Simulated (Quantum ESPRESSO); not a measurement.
# W (Tungsten): phonons and their coupling to the electrons, part 2 of 3

Wanted: the coupling constant λ of W (Tungsten) at ambient pressure.

Quantum ESPRESSO 7.5; DFT PBEsol, scalar-relativistic, plane waves, PseudoDojo norm-conserving pseudopotentials.

So far. Step 2 (A first look): No gap opens on this mesh, so smearing is kept; the start stands at -2.4 GPa. Step 4 (Ground state): The cell stands at -0.021 GPa, close enough for phonons. The relaxed cell has a = 3.154 Å (conventional setting).

## (7) Linear response on the mesh

Linear response treats each wavevector in the unit cell, with no supercell; the 4×4×4 mesh fixes the range of the force constants to be had. The change of the potential is kept for the electron-phonon matrix elements.

File ph.in:

```
phonons
 &inputph
    prefix='x',
    outdir='./tmp',
    fildyn='x.dyn',
    tr2_ph=1.0d-18,
    alpha_mix(1)=0.4,
    nmix_ph=8,
    ldisp=.true.,
    nq1=4,
    nq2=4,
    nq3=4,
    electron_phonon='interpolated',
    fildvscf='dvscf',
    el_ph_sigma=0.005,
    el_ph_nsigma=10,
 /
```

Launch:

```
OMP_NUM_THREADS=1 mpirun -n 4 ph.x -nk 4 -in ph.in > ph.out
```

Numbers of over 12 decimals in the logs are rounded to 6 here.

Log:

```text
[banners, grids, parts of the stress and lines that vanish by symmetry left out]
[banner, memory and clock lines left out]
Program PHONON v.7.5

     ./tmp/x.save/

     IMPORTANT: XC functional enforced from input :
     Exchange-correlation= PBESOL
                           (   1   4  10   8   0   0   0)
     Any further DFT definition will be discarded
     Please, verify this is what you really want

     G-vector sticks info

     Reading collected, re-writing distributed wavefunctions in ./tmp/

     Dynamical matrices for ( 4, 4, 4)  uniform grid of q-points
     (   8 q-points):
       N         xq(1)         xq(2)         xq(3)
       1   0.000000000   0.000000000   0.000000000
       2   0.216506351   0.216506351   0.000000000
[...]
Number and degeneracy of irreps per q-point
       N         xq(1)         xq(2)         xq(3)   N irreps
       1   0.000000000   0.000000000   0.000000000       1
        3
       2   0.216506351   0.216506351   0.000000000       3
     No degeneracy
[...]
No degeneracy
[...]
No degeneracy
[...]
3
[...]
1   2
       7  -0.866025404  -0.216506351  -0.216506351       3
     No degeneracy
       8  -0.866025404  -0.866025404  -0.866025404       1
        3

     Saving dvscf to file. Distribute only q points, not irreducible representations.

     Calculation of q =    0.0000000   0.0000000   0.0000000

     phonons

     bravais-lattice index     =            0
     lattice parameter (alat)  =       5.1620  a.u.
     unit-cell volume          =     105.8860 (a.u.)^3
     number of atoms/cell      =            1
     number of atomic types    =            1
     kinetic-energy cut-off    =      74.0000  Ry
     charge density cut-off    =     296.0000  Ry
     convergence threshold     =      1.0E-18
     beta                      =       0.4000
     number of iterations used =            8
     Exchange-correlation= PBESOL
                           (   1   4  10   8   0   0   0)

     celldm(1)=    5.16203  celldm(2)=    0.00000  celldm(3)=    0.00000
     celldm(4)=    0.00000  celldm(5)=    0.00000  celldm(6)=    0.00000

     crystal axes: (cart. coord. in units of alat)
               a(1) = ( -0.5774  0.5774  0.5774 )
               a(2) = (  0.5774 -0.5774  0.5774 )
               a(3) = (  0.5774  0.5774 -0.5774 )

     reciprocal axes: (cart. coord. in units 2 pi/alat)
               b(1) = ( -0.0000  0.8660  0.8660 )
               b(2) = (  0.8660 -0.0000  0.8660 )
               b(3) = (  0.8660  0.8660  0.0000 )

     Atoms inside the unit cell:

     Cartesian axes

     site n.  atom      mass           positions (alat units)
        1  W     183.8400   tau(    1) = (    0.00000    0.00000    0.00000  )

     Computing dynamical matrix for
                    q = (   0.0000000   0.0000000   0.0000000 )

     49 Sym.Ops. (with q -> -q+G )

     G cutoff =  199.7893  (   9189 G-vectors)     FFT grid: ( 30, 30, 30)

     number of k points=   145  Marzari-Vanderbilt smearing, width (Ry)=  0.0200

     PseudoPot. # 1 for W  read from file:
     ./pseudo/W.upf
     Pseudo is Norm-conserving + core correction, Zval = 14.0

     Mode symmetry, O_h (m-3m)  point group:

     Atomic displacements:
     There are    1 irreducible representations

     Representation     1      3 modes -  To be done

     Alpha used in Ewald sum =   2.8000

     Representation #   1 modes #   1   2   3

     Self-consistent Calculation
      iter #   1   av.it.:   7.9
      thresh= 1.000E-02 alpha_mix =  0.400 |ddv_scf|^2 =  3.669E-06
      iter #   2   av.it.:  10.9
      thresh= 1.915E-04 alpha_mix =  0.400 |ddv_scf|^2 =  4.605E-07
[...]
End of self-consistent calculation

     Convergence has been achieved

     Number of q in the star =    1
     List of q in the star:
[...]
Diagonalizing the dynamical matrix

     q = (    0.000000000   0.000000000   0.000000000 )

 **************************************************************************
     freq (    1) =      -0.109294 [THz] =      -3.645643 [cm-1]
     freq (    2) =      -0.109294 [THz] =      -3.645643 [cm-1]
     freq (    3) =      -0.109294 [THz] =      -3.645643 [cm-1]
 **************************************************************************

     Mode symmetry, O_h (m-3m)  point group:

     freq (   1-   3) =         -3.6  [cm-1]   --> T_1u G_15  G_4- I
     Electron-phonon interaction  ...

     [... narrower broadenings left out ...]
     Gaussian Broadening:   0.020 Ry, ngauss=   0
     DOS =  3.282701 states/spin/Ry/Unit Cell at Ef= 22.640924 eV
     lambda(    1)=  0.0000   gamma=    0.01 GHz
     lambda(    2)=  0.0000   gamma=    0.00 GHz
     lambda(    3)=  0.0000   gamma=    0.01 GHz
     [... wider broadenings left out ...]

     Number of q in the star =    1
     List of q in the star:
[...]
Calculation of q =    0.2165064   0.2165064   0.0000000
     [... set-up and bands at k+q left out ...]

     Mode symmetry, C_2v (mm2)  point group:

     Atomic displacements:
     There are    3 irreducible representations

     Representation     1      1 modes -  To be done

[...]
Message from routine init_vloc:
     Interpolation table for Vloc re-allocated

     Alpha used in Ewald sum =   2.8000

     Representation #   1 mode #   1

     Self-consistent Calculation

[...]
[... iterations left out ...]
[...]
End of self-consistent calculation

     Convergence has been achieved

     Representation #   2 mode #   2

[...]
[... iterations left out ...]
[...]
Convergence has been achieved

[...]
Convergence has been achieved

[...]
Diagonalizing the dynamical matrix

     q = (    0.216506351   0.216506351   0.000000000 )

[...]
freq (    1) =       3.017567 [THz] =     100.655208 [cm-1]
     freq (    2) =       3.029237 [THz] =     101.044486 [cm-1]
     freq (    3) =       4.928339 [THz] =     164.391689 [cm-1]
[...]
Mode symmetry, C_2v (mm2)  point group:

     freq (   1-   1) =        100.7  [cm-1]   --> B_1  D_3  S_3
     freq (   2-   2) =        101.0  [cm-1]   --> B_2  D_4  S_4
     freq (   3-   3) =        164.4  [cm-1]   --> A_1  D_1  S_1
     Electron-phonon interaction  ...

     [... narrower broadenings left out ...]
     Gaussian Broadening:   0.020 Ry, ngauss=   0
     DOS =  3.282701 states/spin/Ry/Unit Cell at Ef= 22.640924 eV
     lambda(    1)=  0.1037   gamma=    2.96 GHz
     lambda(    2)=  0.0545   gamma=    1.57 GHz
     lambda(    3)=  0.0811   gamma=    6.17 GHz
     [... wider broadenings left out ...]

[...]
[... set-up and bands at k+q left out ...]

     Mode symmetry, D_2h (mmm)  point group:

[...]
Convergence has been achieved

[...]
Convergence has been achieved

[...]
Convergence has been achieved

[...]
q = (   -0.433012702  -0.433012702   0.000000000 )

[...]
freq (    1) =       4.052151 [THz] =     135.165197 [cm-1]
     freq (    2) =       4.480848 [THz] =     149.464995 [cm-1]
     freq (    3) =       6.756375 [THz] =     225.368406 [cm-1]
[...]
Mode symmetry, D_2h (mmm)  point group:

     freq (   1-   1) =        135.2  [cm-1]   --> B_1u
     freq (   2-   2) =        149.5  [cm-1]   --> B_2u
     freq (   3-   3) =        225.4  [cm-1]   --> B_3u
[...]
lambda(    1)=  0.6489   gamma=   33.40 GHz
     lambda(    2)=  0.0484   gamma=    3.04 GHz
     lambda(    3)=  0.0877   gamma=   12.55 GHz
[...]
Mode symmetry, C_s (m)     point group:

[...]
Convergence has been achieved

[...]
Convergence has been achieved

[...]
Convergence has been achieved

[...]
q = (    0.433012702   0.216506351   0.216506351 )

[...]
freq (    1) =       4.510883 [THz] =     150.466865 [cm-1]
     freq (    2) =       5.067655 [THz] =     169.038782 [cm-1]
     freq (    3) =       6.016176 [THz] =     200.678017 [cm-1]
[...]
Mode symmetry, C_s (m)     point group:

     freq (   1-   1) =        150.5  [cm-1]   --> A'
     freq (   2-   2) =        169.0  [cm-1]   --> A''
     freq (   3-   3) =        200.7  [cm-1]   --> A'
[...]
lambda(    1)=  0.0925   gamma=    5.90 GHz
     lambda(    2)=  0.0574   gamma=    4.62 GHz
     lambda(    3)=  0.0566   gamma=    6.43 GHz
[...]
Mode symmetry, T_d (-43m)  point group:

[...]
Representation #   1 modes #   1   2   3

[...]
Convergence has been achieved

[...]
q = (    0.433012702   0.433012702   0.433012702 )

[...]
freq (    1) =       5.440170 [THz] =     181.464542 [cm-1]
     freq (    2) =       5.440170 [THz] =     181.464542 [cm-1]
     freq (    3) =       5.440170 [THz] =     181.464542 [cm-1]
[...]
Mode symmetry, T_d (-43m)  point group:

     freq (   1-   3) =        181.5  [cm-1]   --> T_2  G_15 P_4
[...]
lambda(    1)=  0.0700   gamma=    6.49 GHz
     lambda(    2)=  0.0689   gamma=    6.40 GHz
     lambda(    3)=  0.0700   gamma=    6.49 GHz
[...]
Mode symmetry, C_4v (4mm)  point group:

[...]
Convergence has been achieved

     Representation #   2 modes #   2   3

[...]
Convergence has been achieved

[...]
q = (    0.000000000   0.000000000   0.433012702 )

[...]
freq (    1) =       4.037817 [THz] =     134.687073 [cm-1]
     freq (    2) =       4.037817 [THz] =     134.687073 [cm-1]
     freq (    3) =       5.957910 [THz] =     198.734486 [cm-1]
[...]
Mode symmetry, C_4v (4mm)  point group:

     freq (   1-   2) =        134.7  [cm-1]   --> E    G_5 D_5
     freq (   3-   3) =        198.7  [cm-1]   --> A_1  G_1 D_1
[...]
lambda(    1)=  0.1539   gamma=    7.87 GHz
     lambda(    2)=  0.1516   gamma=    7.75 GHz
     lambda(    3)=  0.1357   gamma=   15.10 GHz
[...]
Calculation of q =   -0.8660254  -0.2165064  -0.2165064
     [... set-up and bands at k+q left out ...]

     Mode symmetry, C_2v (mm2)  point group:

     Atomic displacements:
     There are    3 irreducible representations

[...]
Representation     3      1 modes -  To be done

     Alpha used in Ewald sum =   2.8000

[...]
Convergence has been achieved

     Representation #   2 mode #   2

[...]
Convergence has been achieved

     Representation #   3 mode #   3

     Self-consistent Calculation

[...]
[... iterations left out ...]
[...]
End of self-consistent calculation

     Convergence has been achieved

[...]
Diagonalizing the dynamical matrix

     q = (   -0.866025404  -0.216506351  -0.216506351 )

[...]
freq (    1) =       4.722529 [THz] =     157.526609 [cm-1]
     freq (    2) =       5.439413 [THz] =     181.439287 [cm-1]
     freq (    3) =       6.229444 [THz] =     207.791879 [cm-1]
[...]
Mode symmetry, C_2v (mm2)  point group:

     freq (   1-   1) =        157.5  [cm-1]   --> B_1  D_3  S_3
     freq (   2-   2) =        181.4  [cm-1]   --> A_1  D_1  S_1
     freq (   3-   3) =        207.8  [cm-1]   --> B_2  D_4  S_4
     Electron-phonon interaction  ...

     [... narrower broadenings left out ...]
     Gaussian Broadening:   0.020 Ry, ngauss=   0
     DOS =  3.282701 states/spin/Ry/Unit Cell at Ef= 22.640924 eV
     lambda(    1)=  0.3017   gamma=   21.09 GHz
     lambda(    2)=  0.1035   gamma=    9.60 GHz
     lambda(    3)=  0.0333   gamma=    4.05 GHz
     [... wider broadenings left out ...]

[...]
Calculation of q =   -0.8660254  -0.8660254  -0.8660254
     [... set-up and bands at k+q left out ...]

     Mode symmetry, O_h (m-3m)  point group:

     Atomic displacements:
     There are    1 irreducible representations

     Representation     1      3 modes -  To be done

     Message from routine init_vloc:
     Interpolation table for Vloc re-allocated

     Alpha used in Ewald sum =   2.8000

     Representation #   1 modes #   1   2   3

     Self-consistent Calculation

      iter #   1   av.it.:   8.8
      thresh= 1.000E-02 alpha_mix =  0.400 |ddv_scf|^2 =  2.690E-05

      [... iterations left out ...]
      iter #   9   av.it.:  12.0
      thresh= 1.063E-09 alpha_mix =  0.400 |ddv_scf|^2 =  4.768E-19

     End of self-consistent calculation

     Convergence has been achieved

     Number of q in the star =    1
     List of q in the star:
          1  -0.866025404  -0.866025404  -0.866025404

     Diagonalizing the dynamical matrix

     q = (   -0.866025404  -0.866025404  -0.866025404 )

 **************************************************************************
     freq (    1) =       5.476410 [THz] =     182.673381 [cm-1]
     freq (    2) =       5.476410 [THz] =     182.673381 [cm-1]
     freq (    3) =       5.476410 [THz] =     182.673381 [cm-1]
 **************************************************************************

     Mode symmetry, O_h (m-3m)  point group:

     freq (   1-   3) =        182.7  [cm-1]   --> T_1u G_15  G_4-
     Electron-phonon interaction  ...

     [... narrower broadenings left out ...]
     Gaussian Broadening:   0.020 Ry, ngauss=   0
     DOS =  3.282701 states/spin/Ry/Unit Cell at Ef= 22.640924 eV
     lambda(    1)=  0.1614   gamma=   15.18 GHz
     lambda(    2)=  0.1519   gamma=   14.28 GHz
     lambda(    3)=  0.1600   gamma=   15.04 GHz
     [... wider broadenings left out ...]

     Number of q in the star =    1
     List of q in the star:
          1  -0.866025404  -0.866025404  -0.866025404


[key lines of the parts left out:]
the Fermi energy is    22.6551 ev
```

The job ended after 41 min (4 MPI ranks of Arm Neoverse V2, shared host).

Read from the output:

```yaml
largest_acoustic_frequency_at_the_zone_centre_before_the_sum_rule: -3.65 cm⁻¹
lowest_mode_on_the_q_mesh_acoustic_ones_at_the_zone_centre_apart: 100.7 cm⁻¹
```

Frequencies (cm⁻¹) at each irreducible wavevector; negative means imaginary. Frequencies by wavevector:

```tsv
q (fractions)	star	mode 1	mode 2	mode 3
0 0 0	1	-3.65	-3.65	-3.65
0 0 0.25	12	100.7	101	164.4
0 0 -0.5	6	135.2	149.5	225.4
0 0.25 0.25	24	150.5	169	200.7
0.25 0.25 0.25	2	181.5	181.5	181.5
0.25 0.25 -0.25	6	134.7	134.7	198.7
0.25 -0.5 -0.5	12	157.5	181.4	207.8
-0.5 -0.5 -0.5	1	182.7	182.7	182.7
```

Couplings of single modes at a Gaussian broadening of 0.02 Ry, as ph.x prints them; it sets λ to zero for modes under 20 cm⁻¹. Mode couplings:

```tsv
q (fractions)	mode	frequency (cm⁻¹)	λ	linewidth γ (GHz)
0 0 0.25	1	100.7	0.1037	2.96
0 0 0.25	2	101	0.0545	1.57
0 0 0.25	3	164.4	0.0811	6.17
0 0 -0.5	1	135.2	0.6489	33.4
0 0 -0.5	2	149.5	0.0484	3.04
0 0 -0.5	3	225.4	0.0877	12.55
0 0.25 0.25	1	150.5	0.0925	5.9
0 0.25 0.25	2	169	0.0574	4.62
0 0.25 0.25	3	200.7	0.0566	6.43
0.25 0.25 0.25	1	181.5	0.07	6.49
0.25 0.25 0.25	2	181.5	0.0689	6.4
0.25 0.25 0.25	3	181.5	0.07	6.49
0.25 0.25 -0.25	1	134.7	0.1539	7.87
0.25 0.25 -0.25	2	134.7	0.1516	7.75
0.25 0.25 -0.25	3	198.7	0.1357	15.1
0.25 -0.5 -0.5	1	157.5	0.3017	21.09
0.25 -0.5 -0.5	2	181.4	0.1035	9.6
0.25 -0.5 -0.5	3	207.8	0.0333	4.05
-0.5 -0.5 -0.5	1	182.7	0.1614	15.18
-0.5 -0.5 -0.5	2	182.7	0.1519	14.28
-0.5 -0.5 -0.5	3	182.7	0.16	15.04
```

The acoustic modes at Γ come out as far as 3.6 cm⁻¹ from zero, where they should vanish, a small numerical error.

## (8) Fourier transform to real space

The dynamical matrices of the mesh are Fourier-transformed to force constants in real space.

File q2r.in:

```
 &input
    fildyn='x.dyn',
    zasr='crystal',
    flfrc='x.fc',
    la2F=.true.,
 /
```

Launch:

```
q2r.x < q2r.in > q2r.out
```

Log:

```text
[banners, grids, parts of the stress and lines that vanish by symmetry left out]
[banner, memory and clock lines left out]
Program Q2R v.7.5

  reading grid info from file x.dyn0

  reading force constants from file x.dyn1
  Dielectric Tensor not found
  nqs=            1
 q=   0.00000000  0.00000000  0.00000000
  reading force constants from file x.dyn2
  nqs=           12
 q=   0.21650635  0.21650635 -0.00000000
[...]
reading force constants from file x.dyn7
  nqs=           12
[...]
q=  -0.21650635  0.21650635  0.86602540
  reading force constants from file x.dyn8
  nqs=            1
 q=  -0.86602540 -0.86602540 -0.86602540

      q-space grid ok, #points =   64

      fft-check success (sum of imaginary terms < 10^-12)

   Preparing gamma for a2F

 Broadening =      0.005
      q-space grid ok, #points =   64

      fft-check success (sum of imaginary terms < 10^-12)

 Broadening =      0.010
[...]
Broadening =      0.045
      q-space grid ok, #points =   64

      fft-check success (sum of imaginary terms < 10^-12)

 Broadening =      0.050
      q-space grid ok, #points =   64

      fft-check success (sum of imaginary terms < 10^-12)
```

Elapsed: 0.51 s, on 1 thread.

## (9) Dispersion

From the force constants any wavevector is cheap; points of the mesh come back as solved, but for the sum rule and, in polar crystals, the LO-TO term at Γ; the rest is interpolation.

File matdyn.in:

```
 &input
    asr='crystal',
    flfrc='x.fc',
    flfrq='x.freq',
    flvec='x.modes',
    q_in_band_form=.true.,
    q_in_cryst_coord=.true.,
 /
8
  0.0000000   0.0000000   0.0000000  12  ! GAMMA
  0.5000000  -0.5000000   0.5000000  12  ! H
 -0.0000000  -0.0000000   0.5000000  12  ! N
  0.0000000   0.0000000   0.0000000  12  ! GAMMA
  0.2500000   0.2500000   0.2500000  12  ! P
  0.5000000  -0.5000000   0.5000000   1  ! H
  0.2500000   0.2500000   0.2500000  12  ! P
 -0.0000000  -0.0000000   0.5000000   1  ! N
```

Launch:

```
matdyn.x -in matdyn.in > matdyn.out
```

Log:

```text
[banner, memory and clock lines left out]
Program MATDYN v.7.5

 mass for atomic type   1 not given; uses mass from file x.fc
 Norm of the difference between old and new effective charges:    0.000000

 Norm of the difference between old and new force-constants:   4.00385e-05

     Message from routine matdyn:
     Z* not found in file x.fc, TO-LO splitting at q=0 will be absent!
     Message from routine matdyn:
     Z* not found in file x.fc, TO-LO splitting at q=0 will be absent!

Note: The following floating-point exceptions are signalling: IEEE_UNDERFLOW_FLAG
```

Wall time 0.45 s (1 thread).

This step gave:

```yaml
lowest_frequency_on_the_path: 0 cm⁻¹
mean_frequency: 161.8 cm⁻¹
debye_temperature_second_moment: 308 K
logarithmic_mean_frequency: 156.8 cm⁻¹
```

Matdyn.x, sum rule crystal. The phonon branches at the labelled points (cm⁻¹):

```tsv
point	branch 1	branch 2	branch 3
Γ	0	0	0
halfway	135	135	199
H	183	183	183
halfway	158	181	208
N	135	150	225
halfway	101	101	164
Γ	0	0	0
halfway	131	131	173
P	182	182	182
halfway	167	194	194
H	183	183	183
jump to P	182	182	182
halfway	163	165	206
N	135	150	225
```

The phonon branches as a text plot (rows in cm⁻¹):

```
    221 |                 *****                                **
    211 |       ***      *     *                              *
    202 |      *   *    *       *                            *
    193 |              *                     **    *****    *
    183 |     *     ******                  *  ****     ****
    174 |          *   *  *                *  ** **   **    **
    164 |         *     *  *     *           *     ***       **
    155 |    *   *       *  *             *                   **
    146 |       *         ** **   *         *                  **
    136 |      *            ****         *                      *
    127 |                      **          *
    117 |   * *                 *  *
    108 |                               * *
     99 |    *                   *
     89 |                         *      *
     80 |  **
     70 |                          *   **
     61 |                           *
     52 |  *
     42 | *                            *
     33 |                           **
     23 | *                          *
     14 |                            *
      5 |*                            *
         Γ           H       N        Γ         P        H|P    N
```

Lowest modes at the softest wavevector of the mesh; phase exp(i q.(R + tau)). Modes at q = (0.250, 0.000, 0.000):

```tsv
mode	frequency (cm⁻¹)
1	100.7
2	101.0
3	164.4
```

Displacements in mode 1 (100.7 cm⁻¹), the largest set to 1, in the home cell:
```
W1   0.00 -1.00  1.00
```

Displacements in mode 3 (164.4 cm⁻¹), the largest set to 1, in the home cell:
```
W1  0.00 1.00 1.00
```

Force constants by pair (phonopy on the run's constants); pairs near half the supercell's span include their periodic images. Pair force constants, by row:

```tsv
atom	neighbour	distance (Å)	third of the trace (eV/Å²)	along the pair's line (eV/Å²)
W1	itself	0	18.58	–
W1	W	2.732	-1.484	-3.581
W1	W	3.154	-0.9419	-3.108
W1	W	4.461	-0.1291	-0.2544
W1	W	5.231	0.0246	0.1164
W1	W	5.463	-0.0131	-0.4095
W1	W	6.308	-0.0854	-0.421
W1	W	7.053	0.0354	0.049
```

Harmonic mean-square displacement, third of the trace. Mean-square displacements:

```tsv
T (K)	W1 U_eq (Å²)
0	6.10e-4
100	8.60e-4
300	0.00205
600	0.00399
```

Mode patterns, pair constants, displacements and means over the zone were worked out by phonopy from the force constants of q2r.x.

All branches are real along the path.

[end of part 2 of 3]

[Host names and launcher messages were left out of these logs when they were recorded.]

[Logs are printed without paths, hosts, clocks, repeated set-up lines and the standing remarks that a program may print on its own settings, such as how far it seeks lower states.]

[Hosts, paths, dates, database ids (printed as entryN), source tags and the programs' standing remarks are cut or masked in the printed files.]
